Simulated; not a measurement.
# Ionisation potential and electron affinity of ZrS2 (1T monolayer)

Aim: where the band edges of ZrS2 (1T monolayer) lie below the vacuum, level by level.

Main program and level: unnamed code; density functionals and G0W0, plane waves, PAW, Coulomb interaction cut off across the vacuum.

### 1. Starting point

The cell holds 3 atoms: 1 Zr and 2 S. Cell: a = 3.611 Å, b = 3.611 Å, c = 28.900 Å, α = 90.0°, β = 90.0°, γ = 120.0°. Vacuum lies along c.

Coordinates:

```cif
data_structure
_symmetry_space_group_name_H-M 'P 1'
_symmetry_Int_Tables_number 1
_cell_length_a 3.6110
_cell_length_b 3.6110
_cell_length_c 28.9000
_cell_angle_alpha 90.000
_cell_angle_beta 90.000
_cell_angle_gamma 120.000
_cell_volume 326.35
loop_
_atom_site_label
_atom_site_type_symbol
_atom_site_fract_x
_atom_site_fract_y
_atom_site_fract_z
_atom_site_occupancy
Zr1 Zr 0.00000 0.00000 0.50000 1
S2 S 0.33333 0.66667 0.54972 1
S3 S 0.66667 0.33333 0.45028 1
```

The structure was relaxed with LDA. The runs that relaxed it are not among those shown. The default PAW set here is soft_2. Its files were made with PBE. The Coulomb interaction is cut off across the vacuum.

### 2. LDA, 6×6×1 mesh

The cheap functional maps the bands first; the places of the edges decide which points the dearer methods must see.

This step: DFT, LDA, plane waves, PAW.

input.yaml

```yaml
crystal:
  lattice:
    - [3.6110148621, 0.0, 0.0]
    - [-1.8055074311, 3.127230604, 0.0]
    - [0.0, 0.0, 28.9]
  atoms:
    - { symbol: Zr, position: [0.0, 0.0, 0.5] }
    - { symbol: S, position: [0.3333333333, 0.6666666667, 0.5497185751] }
    - { symbol: S, position: [0.6666666667, 0.3333333333, 0.4502814249] }
  periodic: [true, true, false]
kpoints:
  mp_grid: { grid: [6, 6, 1] }
  band_path:
    path:
      - [0, 0, 0]
      - [0.5, 0, 0]
      - [0.3333333333333, 0.3333333333333, 0]
      - [0, 0, 0]
    npoints: 10
hamiltonian:
  xc: lda
scf:
  occupations: { method: fermi_dirac, width: 0.02 }
  n_extra_bands: 5
output:
  eigenvalues: true
  forces: true
  stress: true
  write_density: true
  write_potential: true
  elf: true
  volumetric_format: npy
```

The run is started by

```bash
dft run input.yaml --threads 3 --pin off --max-ram 92160MiB --backend cuda --events-out ev --progress --plain --runs-dir out --devices 1 --max-vram 13GiB
```

Numbers of over 12 decimals in the logs are rounded to 6 here.

The log of the run:

```text
scf.n_extra_bands = 5 over 12 filled bands (N_el = 24.0): the run solves 17 bands
GPUs: using 1 of 1 available (devices: 1).
Engine: dft, x86_64-unknown-linux-gnu
Pseudopotentials: kind: paw
Pseudopotential: Zr, paw, valence charge 12, recommended cutoff 420 eV (normal), Zr.paw
Pseudopotential: S, paw, valence charge 6, recommended cutoff 420 eV (normal), S.paw
Functional definition: SPW92
  exchange = slater_x
  correlation = pw_c
device memory: the entry about to start is reckoned to put 3.0 GiB on a device that reports 69.4 GiB free (of which the cap on the GPU budget leaves the run 13.0 GiB)
GPU FFT provider: cuFFT
GPU libraries: cuBLAS 13.8.2, cuFFT 12.4.0, cuSOLVER 12.3.4
Crystal: 3 atoms, lattice volume = 326.353 Å³
Basis set: ecut = 420 eV, 6301 PW (Γ)
Bands: 17, of which v1, the nominal top of the filled ones, is band 12 counted from 1 (11 counted from 0)
Symmetry: 12 space group operations
Space group: P-3m1 (ITA 164), of the structure as read, at distance tolerance 6.9e-5 Å
k-points: 7 of 36
Non-local potential: Zr, projectors of the file, l = 0: 3, l = 1: 2, l = 2: 2, l = 3: 2
Non-local potential: S, projectors of the file, l = 0: 2, l = 1: 2, l = 2: 2
PAW form: soft (Blöchl's): semilocal exchange-correlation on the pseudo side does not see the compensation charge
PAW frozen core: Zr, regenerated for the run's functional, and the local potential with it (the file was generated under x = pbe(κ = 0.804, μ = 0.219515), c = pbe(β = 0.066725))
PAW frozen core: S, regenerated for the run's functional, and the local potential with it (the file was generated under x = pbe(κ = 0.804, μ = 0.219515), c = pbe(β = 0.066725))
PAW one-centre angular grid: Zr, 590 points (default); XC on 64 Gauss nodes
PAW one-centre angular grid: S, 110 points (default); XC on 64 Gauss nodes
Initial density: superposition of atomic densities (neutral atoms: chi_scale 0, normalization atom), corrected by the library's trained network
Initial wavefunctions: pseudopotential atomic-orbital guess
GPU buffer pool allocated for 125000 grid points (all kernels)
GPU transforms: local potential and band sums: pruned to the plane-wave sphere, on 25×25×200
Functional: x = slater, c = lda
SCF iter   1: F=—  HF=-5821.122237 eV  |F-HF|=—  |Δ(HF+E_count)|=         —  Δρ=2.91e-3  dr2=3.83e-2  ethr=1.77e-3  ⟨swp⟩=12.3  Hψ=1072  notcnv=0
preconditioner: auto → none  [insulator: Δε(μ)=0.898 eV  Ē_g=8.278 eV  σ=0.020 eV  W_gap=1.00  n_scr=16 (ndim 8)  ℏωp=8.2 eV  f_vac=0.767  D(μ)=0.00/eV (n_scr^D=0)  ε∞_Penn≈2.0]
SCF iter   2: F=—  HF=-5821.123552 eV  |F-HF|=—  |Δ(HF+E_count)|=   1.31e-3  Δρ=2.19e-3  dr2=4.31e-2  ethr=1.60e-4  ⟨swp⟩=4.7  Hψ=365  notcnv=0  defer=6
SCF iter   3: F=—  HF=-5821.115464 eV  |F-HF|=—  |Δ(HF+E_count)|=   8.09e-3  Δρ=9.14e-4  dr2=3.40e-3  ethr=1.60e-4  ⟨swp⟩=3.1  Hψ=201  notcnv=0  defer=6
SCF iter   4: F=—  HF=-5821.115145 eV  |F-HF|=—  |Δ(HF+E_count)|=   3.19e-4  Δρ=2.81e-4  dr2=2.20e-4  ethr=1.42e-5  ⟨swp⟩=3.1  Hψ=228  notcnv=0  defer=6
SCF iter   5: F=—  HF=-5821.115199 eV  |F-HF|=—  |Δ(HF+E_count)|=   5.40e-5  Δρ=4.32e-5  dr2=4.66e-6  ethr=9.17e-7  ⟨swp⟩=3.7  Hψ=233  notcnv=0  defer=6
SCF iter   6: F=—  HF=-5821.115101 eV  |F-HF|=—  |Δ(HF+E_count)|=   9.81e-5  Δρ=1.32e-5  dr2=5.93e-7  ethr=1.94e-8  ⟨swp⟩=3.3  Hψ=261  notcnv=0  defer=6
SCF iter   7: F=-5821.115101 eV  HF=-5821.115101 eV  |F-HF|=2.75e-8  |Δ(HF+E_count)|=   1.05e-7  Δρ=5.28e-6  dr2=7.79e-8  ethr=4.17e-10  ⟨swp⟩=21.0  Hψ=1290  notcnv=0
SCF 1 converged in 7 iterations: F = -5821.115101 eV  dr2 = 7.79e-8
[...]
device memory: the entry about to start is reckoned to put 1.8 GiB on a device that reports 54.4 GiB free (of which the cap on the GPU budget leaves the run 13.0 GiB)
NSCF: frozen V_eff on 31 k-points, pencils in batches of 32, up to order 76
WARN: The output density's exchange-correlation potential varies sharply where the density is thin. Do not read a vacuum level from v_tot or v_xc, or from such a field of the output density. On a cell that repeats whose density bears no net charge and no dipole along the vacuum's axis use v_es (v_loc + v_h of the components); under efield.dipole_correction with no amplitude use v_es + v_field, which holds any externa [...]
SCF converged after 7 iterations
Free energy (F): -5821.115101 eV
Harris-Foulkes:  -5821.115101 eV  (|F-HF|=2.75e-8)
Internal energy: -5821.115101 eV  (E = F + TS)
E sigma→0 (E₀):  -5821.115101 eV
Fermi energy:    -6.016819 eV
--- Per-component energies (eV) ---
  E_band       = -487.947303
  E_kinetic    = 549.603035
  E_local      = -28193.011477  (includes V_loc(G=0)·N_el)
  E_nonlocal   = 140.913891
  E_hartree    = 13737.862206
  E_xc         = -354.138453
  E_vxc        = -367.506785  (∫ρ·V_xc dr)
  E_paw        = -3986.162272  (= ΣΔE_a)
  E_vpaw       = -93.685362  (= ΣTr[D̂ρ^β])
  E_aug_tail   = 0.000024  (compensation charges beyond the density's cutoff)
  E_ewald      = 12283.141148
  E_core_change = 0.676796  (= ΣΔE_core)
  E_smearing   = -0.000000  (= −TS)
  E_closure    = -0.000000  (closes the sum)
  Σ components = -5821.115101   (vs F -5821.115101, Δ=0.00e0)
--- Forces (eV/Å), atoms counted from 1 ---
  atom   1  Zr     0.00000000    -0.00000000     0.00000000
  atom   2  S      0.00000000    -0.00000000     0.00369635
  atom   3  S     -0.00000000     0.00000000    -0.00369635
  max |Σ_I F_I| component: 1.85e-17 eV/Å
--- 2D stress c σ (N/m, compression-positive) ---
        0.003245       0.000000       0.000000
        0.000000       0.003245       0.000000
        0.000000       0.000000       0.000000
  P = ½ c Tr σ = 0.0032 N/m
--- Band table (eV; the first three rows and the last of 7) ---
  k-point 0: bands = [... 8 lower, -9.2768, -7.4842, -6.5020, -6.5020, -4.9455, -4.9455, -3.9809, -1.1378, ... 1 higher]
  k-point 1: bands = [... 8 lower, -9.1128, -8.0127, -7.1333, -7.0018, -4.9318, -4.1392, -3.5948, -1.9959, ... 1 higher]
  k-point 2: bands = [... 8 lower, -9.0466, -8.9848, -7.5146, -7.3625, -5.3419, -3.3537, -3.0348, -1.2392, ... 1 higher]
  k-point 6: bands = [... 8 lower, -9.7817, -8.4244, -8.4244, -8.1578, -4.1753, -3.3453, -3.3453, -1.0851, ... 1 higher]
```

Wall time 11 s (1 × NVIDIA H100 80GB HBM3 (shared by 6 runs) with 3 threads of AMD EPYC 7R13 (Zen 3), shared host); peak memory 0.95 GiB.

Numbers from this step:

| Property | Result |
| --- | --- |
| filled bands | 12 |
| gap | 0.9785 eV |
| valence top at | Γ |
| conduction bottom at | M |
| least direct gap | 1.556 eV |
| cell height | 28.90 Å |
| thickness between outer atoms | 2.874 Å |
| ionisation potential (top face) | 6.502 eV |
| electron affinity (top face) | 5.524 eV |

The gap is indirect, with the least direct gap 0.58 eV higher.

Table of planar mean of the electrostatic potential energy by height above the sheet's middle:

height above the sheet's middle (Å), planar mean of the electrostatic potential energy (eV) and a bar from the least value:
```
     -5.0        0.0 ##############################
     -4.5        0.0 ##############################
     -4.0        0.0 ##############################
     -3.5       -0.1 ##############################
     -3.0       -0.3 ##############################
     -2.5       -1.5 ############################
     -2.0       -6.6 ####################
     -1.5      -11.2 #############
     -1.0      -12.4 ############
     -0.5      -15.3 #######
      0.0      -20.1 
      0.5      -15.3 #######
      1.0      -12.4 ############
      1.5      -11.2 #############
      2.0       -6.6 ####################
      2.5       -1.5 ############################
      3.0       -0.3 ##############################
      3.5       -0.1 ##############################
      4.0        0.0 ##############################
      4.5        0.0 ##############################
      5.0        0.0 ##############################
```

### 3. r2SCAN, 9×9×1 mesh

r2SCAN sits between gradient functionals and hybrids in what it does to gaps, at little more than semilocal cost.

This step: DFT, r2SCAN, plane waves, PAW.

input.yaml

```yaml
crystal:
  lattice:
    - [3.6110148621, 0.0, 0.0]
    - [-1.8055074311, 3.127230604, 0.0]
    - [0.0, 0.0, 28.9]
  atoms:
    - { symbol: Zr, position: [0.0, 0.0, 0.5] }
    - { symbol: S, position: [0.3333333333, 0.6666666667, 0.5497185751] }
    - { symbol: S, position: [0.6666666667, 0.3333333333, 0.4502814249] }
  periodic: [true, true, false]
kpoints:
  mp_grid: { grid: [9, 9, 1] }
  band_path:
    path: [[0.0, 0.0, 0.0], [0.5, 0.0, 0.0], [0.3333333333, 0.3333333333, 0.0]]
    npoints: 1
hamiltonian:
  xc: r2scan
scf:
  occupations: { method: fixed }
  n_extra_bands: 5
output:
  eigenvalues: true
  forces: true
  stress: true
```

The log of the run:

```text
[...]
GPUs: using 1 of 1 available (devices: 1).
[...]
GPU FFT provider: cuFFT
GPU libraries: cuBLAS 13.8.2, cuFFT 12.4.0, cuSOLVER 12.3.4
Crystal: 3 atoms, lattice volume = 326.353 Å³
Basis set: ecut = 500 eV, 8361 PW (Γ), exchange–correlation on 108×108×864 points (64 copies of the dense FFT grid, shifted against one another)
Bands: 17, of which v1, the nominal top of the filled ones, is band 12 counted from 1 (11 counted from 0)
Symmetry: 12 space group operations
[...]
k-points: 12 of 81
[...]
GPU buffer pool allocated for 157464 grid points (all kernels)
GPU transforms: local potential: pruned to the plane-wave sphere, on 25×27×216; band sums: pruned to the plane-wave sphere, on 27×27×216
[...]
Internal energy: -6011.941106 eV  (E = F + TS)
E sigma→0 (E₀):  -6011.941106 eV
Fermi energy:    -6.674200 eV
[...]
--- Forces (eV/Å), atoms counted from 1 ---
  atom   1  Zr     0.00000000     0.00000000     0.00000000
  atom   2  S      0.00000000    -0.00000000     0.45018856
  atom   3  S     -0.00000000     0.00000000    -0.45018856
  max |Σ_I F_I| component: 1.85e-17 eV/Å
--- 2D stress c σ (N/m, compression-positive) ---
        3.439864      -0.000000       0.000000
       -0.000000       3.439864       0.000000
        0.000000       0.000000       0.000000
  P = ½ c Tr σ = 3.4399 N/m
--- Band table (eV; the first three rows and the last of 12) ---
  k-point 0: bands = [... 8 lower, -9.5258, -7.6223, -6.6742, -6.6742, -4.6606, -4.6606, -3.6201, -0.9007, ... 1 higher]
  k-point 1: bands = [... 8 lower, -9.4477, -7.4663, -7.3148, -7.0091, -4.5772, -4.2289, -3.4574, -1.4200, ... 1 higher]
  k-point 2: bands = [... 8 lower, -9.2926, -8.7963, -7.4855, -7.1190, -4.7640, -3.5211, -3.0605, -1.6464, ... 1 higher]
  k-point 11: bands = [... 8 lower, -9.9275, -8.6248, -8.6248, -8.3278, -3.8314, -3.0238, -3.0238, -0.8044, ... 1 higher]
[key lines of the parts left out:]
SCF converged after 7 iterations
Free energy (F): -6011.941106 eV
```

The job ended after 12 s (1 × NVIDIA H100 80GB HBM3 (shared by 6 runs) with 3 threads; peak memory 1.4 GiB; 6.7 s of CPU time).

This step gave:

| Property | Result |
| --- | --- |
| gap | 1.429 eV |
| valence top at | Γ |
| conduction bottom at | M |
| least direct gap | 2.014 eV |
| cell height | 28.90 Å |
| thickness between outer atoms | 2.874 Å |
| ionisation potential (top face) | 6.674 eV |
| electron affinity (top face) | 5.245 eV |

The gap stands +0.45 eV against LDA.

### 4. HSE06, 6×6×1 mesh

The screened hybrid is the usual rung above semilocal functionals: a quarter of exact exchange, cut off beyond a few ångström.

This step: DFT, HSE06, plane waves, PAW.

input.yaml, as its differences from that of step 3:

```diff
@@ -11,3 +11,3 @@
 kpoints:
-  mp_grid: { grid: [9, 9, 1] }
+  mp_grid: { grid: [6, 6, 1] }
   band_path:
@@ -16,3 +16,3 @@
 hamiltonian:
-  xc: r2scan
+  xc: hse06
 scf:
@@ -20,5 +20,4 @@
   n_extra_bands: 5
+  convergence: { dr2_threshold: 1.0e-10 }
 output:
   eigenvalues: true
-  forces: true
-  stress: true
```

The log of the run:

```text
[...]
GPUs: using 1 of 1 available (devices: 1).
[...]
davidson cushion auto → on  (no smearing: the cushion is to keep the highest requested band from converging to the state above it; pin scf.eigensolver.cushion to override)
[...]
GPU FFT provider: cuFFT
GPU libraries: cuBLAS 13.8.2, cuFFT 12.4.0, cuSOLVER 12.3.4
Crystal: 3 atoms, lattice volume = 326.353 Å³
Basis set: ecut = 420 eV, 6301 PW (Γ)
[...]
k-point 0: bands = [... 8 lower, -10.0417, -7.9970, -6.9833, -6.9833, -4.4033, -4.4033, -3.3280, -0.5487, ... 1 higher]
  k-point 1: bands = [... 8 lower, -9.8733, -8.5563, -7.6121, -7.5102, -4.4182, -3.5622, -2.9452, -1.4339, ... 1 higher]
  k-point 2: bands = [... 8 lower, -9.7374, -9.7334, -8.0925, -7.9181, -4.8689, -2.6548, -2.3153, -0.6289, ... 1 higher]
  k-point 6: bands = [... 8 lower, -10.5661, -9.1023, -9.1023, -8.8398, -3.5369, -2.6723, -2.6723, -0.4601, ... 1 higher]
  the weakly bound empty levels are not read free of the cell's end (exact_exchange)
[key lines of the parts left out:]
Free energy (F): -5996.266950 eV
Fermi energy:    -6.983277 eV
```

Wall time 22 s (1 × NVIDIA H100 80GB HBM3 (shared by 6 runs) with 3 threads); peak memory 1.5 GiB.

Numbers from this step:

| Item | Value |
| --- | --- |
| gap | 1.903 eV |
| valence top at | Γ |
| conduction bottom at | M |
| least direct gap | 2.580 eV |
| ionisation potential (top face) | 6.983 eV |
| electron affinity (top face) | 5.081 eV |

The gap stands +0.92 eV against LDA.

### 5. PBE0, 6×6×1 mesh

PBE0 keeps its quarter of exact exchange at all distances, which suits crystals with ε∞ near 4 best.

This step: DFT, PBE0, plane waves, PAW.

input.yaml, as its differences from that of step 4:

```diff
@@ -16,3 +16,3 @@
 hamiltonian:
-  xc: hse06
+  xc: pbe0
 scf:
@@ -20,3 +20,2 @@
   n_extra_bands: 5
-  convergence: { dr2_threshold: 1.0e-10 }
 output:
```

The log of the run:

```text
[...]
GPUs: using 1 of 1 available (devices: 1).
[...]
GPU FFT provider: cuFFT
GPU libraries: cuBLAS 13.8.2, cuFFT 12.4.0, cuSOLVER 12.3.4
Crystal: 3 atoms, lattice volume = 326.353 Å³
Basis set: ecut = 420 eV, 6301 PW (Γ)
Bands: 17, of which v1, the nominal top of the filled ones, is band 12 counted from 1 (11 counted from 0)
Symmetry: 12 space group operations
[...]
k-points: 7 of 36
[...]
k-point 0: bands = [... 8 lower, -10.4533, -8.3816, -7.3257, -7.3257, -4.0659, -4.0659, -2.9665, -0.2952, ... 1 higher]
  k-point 1: bands = [... 8 lower, -10.2811, -8.9386, -7.9713, -7.8833, -4.0746, -3.2033, -2.5776, -1.0859, ... 1 higher]
  k-point 2: bands = [... 8 lower, -10.1461, -10.1403, -8.4637, -8.2970, -4.5278, -2.2862, -1.9435, -0.2718, ... 1 higher]
  k-point 6: bands = [... 8 lower, -10.9894, -9.4992, -9.4992, -9.2374, -3.1794, -2.2990, -2.2990, -0.0931, ... 1 higher]
  the weakly bound empty levels are not read free of the cell's end (exact_exchange)
[key lines of the parts left out:]
Free energy (F): -5996.369269 eV
Fermi energy:    -7.325703 eV
```

Elapsed: 18 s, on 1 × NVIDIA H100 80GB HBM3 (shared by 6 runs) with 3 threads; peak memory 1.5 GiB.

Numbers from this step:

```
gap                             : 2.583 eV
valence top at                  : Γ
conduction bottom at            : M
least direct gap                : 3.260 eV
ionisation potential (top face) : 7.326 eV
electron affinity (top face)    : 4.742 eV
```

The gap stands +1.61 eV against LDA.

### 6. G0W0@LDA, 152 bands, 6×6×1 mesh

G0W0 replaces the xc potential by the self-energy, built once from these orbitals. Only a window of levels is corrected, while the sums run over the empty bands that the input names.

This step: G0W0 on LDA, plane waves, PAW.

input.yaml, as its differences from that of step 5:

```diff
@@ -12,11 +12,11 @@
   mp_grid: { grid: [6, 6, 1] }
-  band_path:
-    path: [[0.0, 0.0, 0.0], [0.5, 0.0, 0.0], [0.3333333333, 0.3333333333, 0.0]]
-    npoints: 1
 hamiltonian:
-  xc: pbe0
+  xc: lda
 scf:
   occupations: { method: fixed }
-  n_extra_bands: 5
-output:
-  eigenvalues: true
+gw:
+  n_empty_bands: 140
+  ecut_chi: 33.0
+  qp_bands: [v2, c2]
+  qp_kpoints: band_edges
+  screening: { model: contour_deformation }
```

The log of the run:

```text
GPUs: using 1 of 1 available (devices: 1).
[...]
GPU FFT provider: cuFFT
GPU libraries: cuBLAS 13.8.2, cuFFT 12.4.0, cuSOLVER 12.3.4
Crystal: 3 atoms, lattice volume = 326.353 Å³
Basis set: ecut = 420 eV, 6301 PW (Γ)
Bands: 16, of which v1, the nominal top of the filled ones, is band 12 counted from 1 (11 counted from 0)
Symmetry: 12 space group operations
[...]
k-points: 7 of 36
[...]
4    14     -4.2023   -10.5766    -4.0653   -15.8042  0.7068    -2.9440    -3.0401  root
     5    11     -8.4146   -17.9519     2.7271   -15.1923  0.6789    -8.4470    -8.4469  root
     5    12     -7.6898   -17.8886     2.6637   -15.1508  0.6924    -7.7642    -7.7639  root
     5    13     -4.7112   -10.4539    -4.0707   -15.6925  0.7117    -3.4478    -3.5433  root
     5    14     -3.4618   -10.5844    -4.9689   -16.8270  0.6910    -2.0606    -2.1880  root ?
[key lines of the parts left out:]
SCF converged after 8 iterations
Free energy (F): -5821.115101 eV
Fermi energy:    -6.502166 eV
```

It took 11 s on 1 × NVIDIA H100 80GB HBM3 (shared by 6 runs) with 3 threads; peak memory 1.2 GiB.

This step gave:

```yaml
bands_summed: 152
plane_waves_in_the_screening_matrix: 141
g0w0_gap_on_the_mesh: 2.025 eV
k_of_the_valence_top: 0, 0, 0
k_of_the_conduction_bottom: 0, -0.5, 0
starting_gap_on_the_mesh: 0.9784 eV
least_direct_g0w0_gap_on_the_computed_points: 2.774 eV
```

The gap on the mesh goes from 0.98 eV to 2.03 eV, a correction of +1.05 eV. Between the two edge states, bare exchange in place of the xc potential would open the gap by 6.81 eV, and correlation takes back 5.77 eV.

[end of part 1 of 2]

[Paths, hosts, dates, memory and timing lines, banners, echoed tables and standing remarks are left out of the program output.]

[Logs are printed without paths, hosts, clocks, repeated set-up lines and the standing remarks that a program may print on its own settings, such as how far it seeks lower states.]

[Runs of the session that timed out or met a known fault of the program may be left out.]

[Cells called generated may have been cut or substituted from an entry of the Crystallography Open Database or the Materials Project.]

[Hosts, paths, dates, database ids (printed as entryN), source tags and the programs' standing remarks are cut or masked in the printed files.]
